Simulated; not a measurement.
# 1T-MnBr2 bilayer (AA) in a perpendicular field, part 4 of 4

Wanted: the out-of-plane response of the 1T-MnBr2 bilayer (AA). A positive field points along +c.

Plane-wave DFT, PBE-D3(BJ), built-in PAW.

So far. Step 11 (Relaxing in the field, field -0.1 V/Å): The dipole is -0.0680 e·Å, and the gap on the mesh 1.321 eV. Step 12 (Response, atoms relaxed): The induced dipole is that of a conductor 9.73 Å thick.

## (13) The same run with other settings

This step: plane-wave DFT, PBE-D3(BJ), built-in PAW.

An input spoilt on purpose, to show how the run answers: it repeats the earlier run at 0.05 V/Å with kpoints.mp_grid.grid from [18, 18, 1] to [1, 1, 1], and scf.max_iter set to 100.

File input.yaml:

```yaml
crystal:
  lattice:
    - [3.8197651982, 0.0, 0.0]
    - [-1.9098825991, 3.3080136982, 0.0]
    - [0.0, 0.0, 27.270666473]
  atoms:
    - { symbol: Br, position: [0.6666666667, 0.3333333333, 0.3300249376], spin: 0.11 }
    - { symbol: Mn, position: [0.0, 0.0, 0.3859313136], spin: 4.41 }
    - { symbol: Br, position: [0.3333333333, 0.6666666667, 0.44160976], spin: 0.11 }
    - { symbol: Br, position: [0.6666666667, 0.3333333333, 0.5583902305], spin: -0.11 }
    - { symbol: Mn, position: [0.0, 0.0, 0.6140686839], spin: -4.41 }
    - { symbol: Br, position: [0.3333333333, 0.6666666667, 0.6699750624], spin: -0.11 }
magnetization:
  spin_polarized: true
kpoints:
  mp_grid: { grid: [1, 1, 1] }
  band_path:
    path: [[0, 0, 0], [0.5, 0, 0], [0.33333333, 0.33333333, 0], [0, 0, 0]]
    npoints: 16
hamiltonian:
  xc: pbe
  dispersion: d3bj
scf:
  occupations: { method: fermi_dirac, width: 0.05 }
  convergence: { dr2_threshold: 1.0e-10 }
  max_iter: 100
efield:
  axis: 3
  dipole_correction: true
  ramp_position: 0.97
  ramp_width: 0.06
  amplitude: 0.05
output:
  write_potential: true
  write_density: true
  volumetric_format: npy
```

Started as:

```bash
$ dft run input.yaml --threads 4 --pin off --max-ram 12288MiB --backend cpu --events-out ev --progress --plain --runs-dir out
```

Numbers of over 12 decimals in the logs are rounded to 6 here.

What it wrote:

```text
[...]
Crystal: 6 atoms, lattice volume = 344.588 Å³
Basis set: ecut = 420 eV, 6763 PW (Γ)
Bands: 41, of which v1, the nominal top of the filled ones, is band 29 counted from 1 (28 counted from 0)
Symmetry: 6 space group operations
k-points: 1
[...]
Starting moments: Σ|m| = 9.26 μB on 6 of 6 sites
[...]
SCF iter   1: F=—  HF=-18915.960650 eV  |F-HF|=—  |Δ(HF+E_count)|=         —  Δρ=1.94e-2 (↑1.94e-2 ↓1.94e-2)  dr2=3.67e0  dr2_m=3.18e-1  M=0.000 μB ∫|m|=10.077 μB  β_m=0.30  ethr=3.10e-3  p=0.039 e·Å  D=2.06e-2 V/Å  ΔV_dip=-0.56 eV  dr2_dipole=1.11e-4  V_vac-E_F(+/−)=4.65/3.96 eV  ⟨swp⟩=6.0  Hψ=355  notcnv=0
[...]
SCF iter  17: F=-18922.947279 eV  HF=-18922.947279 eV  |F-HF|=7.28e-12  |Δ(HF+E_count)|=  4.73e-11  Δρ=4.73e-8 (↑4.38e-8 ↓4.73e-8)  dr2=1.26e-11  dr2_m=2.63e-12  M=0.000 μB ∫|m|=10.150 μB  ethr=1.00e-12  p=0.035 e·Å  D=1.83e-2 V/Å  ΔV_dip=-0.50 eV  dr2_dipole=1.76e-15  V_vac-E_F(+/−)=5.49/4.74 eV  ⟨swp⟩=10.0  Hψ=329  notcnv=0
SCF 1 converged in 17 iterations: F = -18922.947279 eV  dr2 = 1.26e-11
[...]
SCF converged after 17 iterations
Magnetization: 0.0000 μB (29.0000 up, 29.0000 down)
Absolute magnetization: 10.1431 μB (∫|ρ↑−ρ↓|, with the PAW one-centre terms)
[...]
Per-site moments (μB) at R_I (Å): [(0.210918, 1.105927), (4.203565, 1.104471), (0.206519, 1.104471), (-0.204839, 1.104471), (-4.203527, 1.104471), (-0.212666, 1.105927)]
Free energy (F): -18922.947279 eV
[...]
Internal energy: -18922.947273 eV  (E = F + TS)
E sigma→0 (E₀):  -18922.947276 eV
Entropy (-TS):   -0.000005 eV (-0.001 meV/atom)
Fermi energy:    0.103975 eV
Dipole field:    D = 0.018265 V/Å  (p = 0.034782 e·Å, saw-weighted, corrected)
Work function:   not extracted (applied field tilts the vacuum); planar V_es + V_field profile in the machine report
[...]
--- Band table (eV) ---
  k-point 0 ↑: bands = [... 25 lower, -1.7319, -1.7319, -0.6356, -0.6356, 0.8591, 0.8591, 0.8736, 1.9554, ... 8 higher]
  k-point 0 ↓: bands = [... 25 lower, -1.7987, -1.7987, -0.5681, -0.5681, 0.7921, 0.7921, 0.8067, 1.8883, ... 8 higher]
```

Elapsed: 19 s, on 4 threads of Arm Neoverse V1, shared host; peak memory 1 GiB.

| quantity | this run | earlier run | difference |
| --- | --- | --- | --- |
| dipole along the normal (e·Å) | 0.03478 | 0.03222 | 0.0026 |
| gap along the path (eV) | 0.9941 | 1.377 | -0.38 |

What moves beyond 0.01 in its unit (for the dipole 0.5 % and 5e-5 e·Å): gap along the path (-0.383 eV) and dipole along the normal (+0.00257 e·Å).

The fault (one k-point for a small cell) shows in the results, which are not taken further.

## (14) The same run with other settings

Another changed input: it repeats the earlier run at 0.05 V/Å with scf.mixing.algorithm to anderson, scf.mixing.beta to 0.9, scf.mixing.ndim to 4 and accuracy to medium.

input.yaml: that of step 13 with these lines changed.

```diff
@@ -15,3 +15,3 @@
 kpoints:
-  mp_grid: { grid: [1, 1, 1] }
+  mp_grid: { grid: [18, 18, 1] }
   band_path:
@@ -25,3 +25,3 @@
   convergence: { dr2_threshold: 1.0e-10 }
-  max_iter: 100
+  mixing: { algorithm: anderson, beta: 0.9, ndim: 4 }
 efield:
@@ -36 +36,2 @@
   volumetric_format: npy
+accuracy: medium
```

What it wrote:

```text
[...]
Crystal: 6 atoms, lattice volume = 344.588 Å³
Basis set: ecut = 420 eV, 6763 PW (Γ)
Bands: 41, of which v1, the nominal top of the filled ones, is band 29 counted from 1 (28 counted from 0)
Symmetry: 6 space group operations
k-points: 37 of 324 (time reversal used)
[...]
Starting moments: Σ|m| = 9.26 μB on 6 of 6 sites
[...]
SCF iter  13: F=-18936.600375 eV  HF=-18936.600375 eV  |F-HF|=4.73e-11  |Δ(HF+E_count)|=  8.37e-11  Δρ=6.78e-8 (↑6.27e-8 ↓6.78e-8)  dr2=5.67e-11  dr2_m=4.18e-12  M=0.000 μB ∫|m|=9.978 μB  ethr=1.00e-12  p=0.032 e·Å  D=1.69e-2 V/Å  ΔV_dip=-0.46 eV  dr2_dipole=2.65e-14  V_vac-E_F(+/−)=5.55/4.76 eV  ⟨swp⟩=10.5  Hψ=13693  notcnv=0
SCF 1 converged in 13 iterations: F = -18936.600375 eV  dr2 = 5.67e-11
[...]
SCF converged after 13 iterations
Magnetization: 0.0000 μB (29.0000 up, 29.0000 down)
Absolute magnetization: 9.9760 μB (∫|ρ↑−ρ↓|, with the PAW one-centre terms)
[...]
Per-site moments (μB) at R_I (Å): [(0.111042, 1.105927), (4.408284, 1.104471), (0.110424, 1.104471), (-0.109435, 1.104471), (-4.408373, 1.104471), (-0.111949, 1.105927)]
Free energy (F): -18936.600375 eV
[...]
Internal energy: -18936.600375 eV  (E = F + TS)
E sigma→0 (E₀):  -18936.600375 eV
Entropy (-TS):   -0.000000 eV (-0.000 meV/atom)
Fermi energy:    -0.110806 eV
Dipole field:    D = 0.016918 V/Å  (p = 0.032217 e·Å, saw-weighted, corrected)
Work function:   not extracted (applied field tilts the vacuum); planar V_es + V_field profile in the machine report
[...]
--- Band table (eV; the first three rows and the last of 74) ---
  k-point 0 ↑: bands = [... 25 lower, -2.1856, -2.1856, -0.8754, -0.8754, 1.0083, 1.0083, 1.1644, 2.0518, ... 8 higher]
  k-point 1 ↑: bands = [... 25 lower, -2.2904, -2.2185, -0.9655, -0.8914, 1.0095, 1.0367, 1.1922, 1.9901, ... 8 higher]
  k-point 2 ↑: bands = [... 25 lower, -2.3048, -2.2669, -1.1778, -0.9320, 0.9901, 1.1124, 1.2697, 1.8753, ... 8 higher]
  k-point 36 ↓: bands = [... 25 lower, -2.5726, -2.5668, -1.2625, -1.2372, 1.1838, 1.3471, 1.3486, 1.9338, ... 8 higher]
```

Elapsed: 67 s, on 4 threads; peak memory 1.4 GiB.

Numbers from this step:

| Property | Result |
| --- | --- |
| site moments | 0.1110, 4.408, 0.1104, -0.1094, -4.408, -0.1119 μB |
| dipole along the normal | 0.03222 e·Å |
| gap along the path | 1.377 eV |
| gap, the smaller of path and mesh | 1.377 eV |

Deep bands are left out, so band numbers here count from the lowest band kept and differ from the log's. The electronic bands at the labelled points (eV, zero at the Fermi level of the run, which the smearing sets inside the gap; # counts the bands kept):

| point | up #16 | up #17 | up #18 | up #19 | down #16 | down #17 | down #18 | down #19 |
| --- | --- | --- | --- | --- | --- | --- | --- | --- |
| Γ | -0.76 | -0.76 | 1.12 | 1.12 | -0.68 | -0.68 | 1.04 | 1.04 |
| halfway | -1.34 | -0.91 | 0.96 | 1.46 | -1.27 | -0.83 | 0.88 | 1.38 |
| M | -1.01 | -0.90 | 0.77 | 1.59 | -0.93 | -0.82 | 0.69 | 1.51 |
| halfway | -1.18 | -1.06 | 1.09 | 1.58 | -1.10 | -0.98 | 1.01 | 1.50 |
| K | -1.23 | -1.21 | 1.38 | 1.54 | -1.15 | -1.13 | 1.29 | 1.46 |
| halfway | -1.21 | -1.17 | 1.22 | 1.28 | -1.13 | -1.09 | 1.14 | 1.20 |
| Γ | -0.76 | -0.76 | 1.12 | 1.12 | -0.68 | -0.68 | 1.04 | 1.04 |

| quantity | this run | earlier run | difference |
| --- | --- | --- | --- |
| dipole along the normal (e·Å) | 0.03222 | 0.03222 | 9.4e-7 |
| gap along the path (eV) | 1.377 | 1.377 | 0 |

Nothing in the table moves by 0.01 in its unit (for the dipole 0.5 % and 5e-5 e·Å). The run took 13 SCF cycles against 14.

No band crosses the Fermi level on this path.

## (15) Summary of results

```
gap without field                             : 1.46 eV
ionisation energy, upper face                 : 5.89 eV
electron affinity, upper face                 : 4.44 eV
equivalent conductor thickness, atoms held    : 9.23 Å
equivalent conductor thickness, atoms relaxed : 9.73 Å
```

The induced dipole equals that of a perfect conductor 9.23 Å thick, while the outer atoms lie 9.27 Å apart; an out-of-plane ε follows only once a thickness t is chosen, by 1 − 1/ε = 9.23 Å / t. The gap goes from 1.46 eV to 0.97 eV at 0.3 V/Å. Letting the atoms follow the field adds 0.51 Å to the equivalent conductor thickness: the ionic part of the response. With the field reversed the gap is 1.38 eV at -0.05 V/Å. Semilocal functionals give gaps that are too small, and excitons are not included. The magnetic order is the one reached from the typed start; other orders were not compared. Spin-orbit coupling is left out.

[Logs are printed without paths, hosts, clocks, repeated set-up lines and the standing remarks that a program may print on its own settings, such as how far it seeks lower states.]

[Hosts, paths, dates, database ids (printed as entryN), source tags and the programs' standing remarks are cut or masked in the printed files.]

[Maps of the electrostatic potential energy from the program leave out the sawtooth potential of an applied field or a dipole correction, so their vacuum need not be flat; planar profiles and work functions include it.]
